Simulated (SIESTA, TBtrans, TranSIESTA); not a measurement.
# 7 atomic layers of CdS(001), S-terminated, between Au(100) leads (relaxed at zero bias, lead layers held): electron transport, part 4 of 4

Aim: how much does the transmission of 7 atomic layers of CdS(001), S-terminated, between Au(100) leads (relaxed at zero bias, lead layers held) hang on the level of theory, and what does each level cost? The current runs along the third cell vector; the first and last atoms are layers of the leads.

SIESTA 5.4.2, TranSIESTA 5.4.2 and TBtrans 5.4.2; PBE, numerical atomic orbitals (DZP), PseudoDojo norm-conserving files converted to PSML; other levels are named step by step (the session's first sound run).

So far, transmission at the Fermi level: step 5 (T(E) at 0 V) 0.0188; step 7 (case periodic cell) 0.0180; step 9 (case basis SZP, periodic cell) 0.0120; step 11 (LDA PseudoDojo norm-conserving, case functional LDA, periodic …) 0.0265.

**13. Transmission at zero bias**

This step: PBE, numerical atomic orbitals (DZP), PseudoDojo norm-conserving files converted to PSML; Hamiltonian of the periodic cell between leads' self-energies (TBtrans 5.4.2).

File TBT.fdf:

```
TS.Voltage 0 eV
TBT.HS DEV.TSHS
%block TBT.k
  24 0 0 0.0
  0 24 0 0.0
  0 0 1 0.0
%endblock TBT.k
%block TBT.Contour.line
  from -0.62 eV to 0.62 eV
  delta 0.04 eV
  method mid-rule
%endblock TBT.Contour.line
TBT.T.Bulk true
TBT.DOS.Gf true
TBT.T.Eig 0
TBT.Elecs.Eta 0.0001 eV
%include DEV.fdf
```

Run with:

```
$ OMP_NUM_THREADS=1 mpirun -n 4 tbtrans TBT.fdf > dense.tbt0.out
```

Output:

```text
[set-up: chosen lines alone; mixer, timer, moment and ruler lines and repeats of a warning are left out throughout]
                           *  WELCOME TO TBtrans  *
reinit: Reading from file TBT.fdf
reinit: System Label: DEV
tbt: Number of transport k-points = 290
tbt: Electronic temperature (reference)             =  300.0000 K
tbt: No applied bias
tbt:           >> Electrodes <<
tbt: >> Left
tbt:   Chemical shift                               =    0.000000 eV
tbt:   Electronic temperature                       =  300.000000 K
[...]
tbt:   Electronic temperature                       =  300.000000 K
tbt:   Electrode self-energy imaginary Eta          =  0.1000E-03 eV
ts:              >> TBtrans contour <<
 Left principal cell is perfect!
 Right principal cell is perfect!
Region (17): [A]-device
  [ 9 -- 25 ]
  [ 1 -- 8 ]
  [ 9 -- 14 ]
  [ 26 -- 33 ]
  [ 19 -- 25 ]
Region (4): [TRI] device region
tbt: [memory] sum of electrode and sparse: 9.026 MB
tbt: Estimated file size of DEV.TBT.nc: 20.798 MB
[...]
Currents (ensure entire Fermi function window):
Left -> Right, V [V] / I [A]:  0.00000     V /  0.00000     A
Left -> Right, V [V] / P [W]:  0.00000     V /  0.00000     W
```

It took 15 min on 4 MPI ranks of Arm Neoverse V1, shared host; peak memory 0.22 GiB.

One spin. Transmission against energy, zero at the Fermi level:

| energy (eV) | transmission |
| --- | --- |
| -0.600 | 0.0261 |
| -0.560 | 0.0264 |
| -0.520 | 0.0234 |
| -0.480 | 0.0223 |
| -0.440 | 0.0208 |
| -0.400 | 0.0192 |
| -0.360 | 0.0184 |
| -0.320 | 0.0180 |
| -0.280 | 0.0177 |
| -0.240 | 0.0175 |
| -0.200 | 0.0173 |
| -0.160 | 0.0172 |
| -0.120 | 0.0172 |
| -0.080 | 0.0173 |
| -0.040 | 0.0174 |
| 0.000 | 0.0175 |
| 0.040 | 0.0178 |
| 0.080 | 0.0180 |
| 0.120 | 0.0183 |
| 0.160 | 0.0188 |
| 0.200 | 0.0193 |
| 0.240 | 0.0201 |
| 0.280 | 0.0209 |
| 0.320 | 0.0217 |
| 0.360 | 0.0225 |
| 0.400 | 0.0233 |
| 0.440 | 0.0242 |
| 0.480 | 0.0254 |
| 0.520 | 0.0266 |
| 0.560 | 0.0279 |
| 0.600 | 0.0294 |

The conductance is 0.0176 G0, 6.8 % under that of the case PBE, DZP. The thermopower is negative, since T(E) rises through the Fermi level. By hand: Mott's formula S = −(π²k²T/3e) d ln T/dE has the factor 7.33 µV/K × eV at 300 K; T(−0.05 eV) = 0.01735 and T(+0.05 eV) = 0.01782 give a slope of 0.267 per eV and S ≈ -1.95 µV/K, against -2.00 from the full integral. Per area that is a resistance of 0.128 Ω µm².

**14. Levels compared**

This step: transmission of one junction over levels of basis, functional and code, with cost (SIESTA post-processed).

The levels are set side by side. They share one geometry, unless a row names other leads, so they differ by the settings that each row names.

Times from shared hosts. Ladder, by row:

| level | program | T at E_F, sum over listed spins | conductance (G0) | r.m.s. of T(E) from the first row | core-minutes, all zero-bias steps |
| --- | --- | --- | --- | --- | --- |
| PBE, DZP | TBtrans | 0.01883 | 0.01886 | 0 | 47.27 |
| periodic cell | TBtrans | 0.01797 | 0.01799 | 0.00167 | 35.24 |
| basis SZP, periodic cell | TBtrans | 0.01196 | 0.01198 | 0.008798 | 14.57 |
| functional LDA, periodic cell | TBtrans | 0.02655 | 0.0266 | 0.009286 | 35.78 |
| periodic cell, transverse k mesh 24×24 | TBtrans | 0.01755 | 0.01758 | 0.001762 | 79.65 |

1e-10 stands for smaller values and for energies where a level's lead has no channel. Transmission against energy, zero at the Fermi level:

| energy (eV) | PBE, DZP | periodic cell | basis SZP, periodic cell | functional LDA, periodic cell | periodic cell, transverse k mesh … |
| --- | --- | --- | --- | --- | --- |
| -0.600 | 0.0244 | 0.0245 | 0.0189 | 0.0354 | 0.0261 |
| -0.560 | 0.0258 | 0.0271 | 0.0160 | 0.0302 | 0.0264 |
| -0.520 | 0.0227 | 0.0245 | 0.0146 | 0.0361 | 0.0234 |
| -0.440 | 0.0191 | 0.0196 | 0.0132 | 0.0309 | 0.0208 |
| -0.400 | 0.0186 | 0.0190 | 0.0129 | 0.0284 | 0.0192 |
| -0.360 | 0.0182 | 0.0184 | 0.0125 | 0.0271 | 0.0184 |
| -0.320 | 0.0179 | 0.0180 | 0.0122 | 0.0263 | 0.0180 |
| -0.280 | 0.0177 | 0.0176 | 0.0120 | 0.0257 | 0.0177 |
| -0.200 | 0.0176 | 0.0172 | 0.0117 | 0.0251 | 0.0173 |
| -0.160 | 0.0176 | 0.0171 | 0.0116 | 0.0250 | 0.0172 |
| -0.120 | 0.0177 | 0.0171 | 0.0117 | 0.0255 | 0.0172 |
| -0.080 | 0.0181 | 0.0174 | 0.0118 | 0.0258 | 0.0173 |
| -0.040 | 0.0185 | 0.0177 | 0.0119 | 0.0261 | 0.0174 |
| 0.000 | 0.0188 | 0.0180 | 0.0120 | 0.0265 | 0.0175 |
| 0.040 | 0.0192 | 0.0183 | 0.0121 | 0.0270 | 0.0178 |
| 0.080 | 0.0197 | 0.0186 | 0.0122 | 0.0276 | 0.0180 |
| 0.120 | 0.0202 | 0.0190 | 0.0124 | 0.0282 | 0.0183 |
| 0.160 | 0.0208 | 0.0195 | 0.0126 | 0.0289 | 0.0188 |
| 0.200 | 0.0215 | 0.0199 | 0.0129 | 0.0297 | 0.0193 |
| 0.280 | 0.0229 | 0.0211 | 0.0134 | 0.0315 | 0.0209 |
| 0.320 | 0.0238 | 0.0218 | 0.0138 | 0.0325 | 0.0217 |
| 0.360 | 0.0248 | 0.0225 | 0.0141 | 0.0336 | 0.0225 |
| 0.400 | 0.0258 | 0.0233 | 0.0146 | 0.0349 | 0.0233 |
| 0.440 | 0.0269 | 0.0242 | 0.0150 | 0.0363 | 0.0242 |
| 0.520 | 0.0294 | 0.0263 | 0.0160 | 0.0395 | 0.0266 |
| 0.560 | 0.0308 | 0.0275 | 0.0167 | 0.0414 | 0.0279 |
| 0.600 | 0.0324 | 0.0289 | 0.0174 | 0.0436 | 0.0294 |

**15. Results**

```yaml
conductance_pbe_dzp: 0.0189 G₀
conductance_periodic_cell: 0.0180 G₀
conductance_basis_szp_periodic_cell: 0.0120 G₀
conductance_functional_lda_periodic_cell: 0.0266 G₀
conductance_periodic_cell_transverse_k_mesh_24x24: 0.0176 G₀
largest_force_component_left_on_a_free_atom_in_the_relaxation_shown_at_its_settings: 0.0657 eV/Å
```

In words: The conductance is 0.0189 G0 by PBE, DZP and spans 0.0120 (basis SZP, periodic cell) to 0.0266 G0 (functional LDA, periodic cell) over the 5 levels of the ladder counted here; side tests aren't counted. So the choice decides the result. In the case PBE, DZP the junction passes 0.98 % of what the lead's channels allow. Among rungs that give a conductance the cost spans 15 to 80 core-minutes on shared hosts, where costs within about 30 % count as alike and the number of cycles enters too; among the ladder's rungs the cheapest within 10 % of the conductance by PBE, DZP is periodic cell, a match at the Fermi level that need not hold over the whole curve. T(E) is not on one transverse mesh throughout (12×12 and 24×24), so differences between cases hold the meshes' errors too. TranSIESTA warns that the electrodes have fewer than the 20 k-points along the current that it recommends. The first level has open boundaries; rungs on a periodic cell are best compared with each other, since against an open run the change of boundary enters too. The barrier is strained to the lead's lattice, with one termination and registry; semilocal functionals give it too small a gap. Spin-orbit coupling is left out. Of the session's 17 records, 4 are not shown: repeated electrode runs and relaxations, cycles of the same form as earlier ones, some side tests of settings, or summaries that rest on unsound runs.

[Logs are printed without paths, hosts, clocks, repeated set-up lines and the standing remarks that a program may print on its own settings, such as how far it seeks lower states.]

[Hosts, paths, dates, database ids (printed as entryN), source tags and the programs' standing remarks are cut or masked in the printed files.]

[The hand estimate by Mott's formula is printed only where it lies within 25 % of the full integral.]
